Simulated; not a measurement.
Entries from a set of simulations; values are calculated unless marked as measured.

```json
{"subject": "(ZnSe)2(BeTe)1 [001] superlattice, started as zinc blende: the cell at rest", "lattice_ang": [[2.8544, 2.8544, -0.0], [-2.8386, 2.8386, 0.0], [2.8465, 0.0079, 8.6083]], "atoms": [["Be", 0.6748, 0.3252, 0.6503], ["Se", 0.4127, 0.0873, 0.1746], ["Se", 0.7438, 0.7562, 0.5125], ["Te", 0.0941, 0.4059, 0.8117], ["Zn", 0.9963, 0.0037, 0.0074], ["Zn", 0.3283, 0.6717, 0.3434]], "method": "DFT PBE, scalar-relativistic, plane waves, PAW", "program": "unnamed code", "settings_of_one_run": "cutoff 420 eV, 8×8×8 k-mesh, fixed occupations", "cost": "4 runs, 2.7 min in all on 8 threads of Arm Neoverse N1, shared host (the runs of this entry)", "notes": "The structure was built from a prototype and need not be the compound’s stable phase. Spin-orbit coupling is left out, which can matter for the heavy elements here. The starting cell was built on a prototype and not taken from a measurement, so the phase need not exist.", "results": {"space_group_after_relaxation_within_0p01_a": "Imm2", "lattice_constant_a": "4.014 Å", "lattice_constant_b": "4.037 Å", "lattice_constant_c": "17.217 Å", "volume_per_atom": "23.2 Å³", "gap_on_the_k_mesh": "1.37 eV"}}
```

[Logs are printed without paths, hosts, clocks, repeated set-up lines and the standing remarks that a program may print on its own settings, such as how far it seeks lower states.]

[Hosts, paths, dates, database ids (printed as entryN), source tags and the programs' standing remarks are cut or masked in the printed files.]
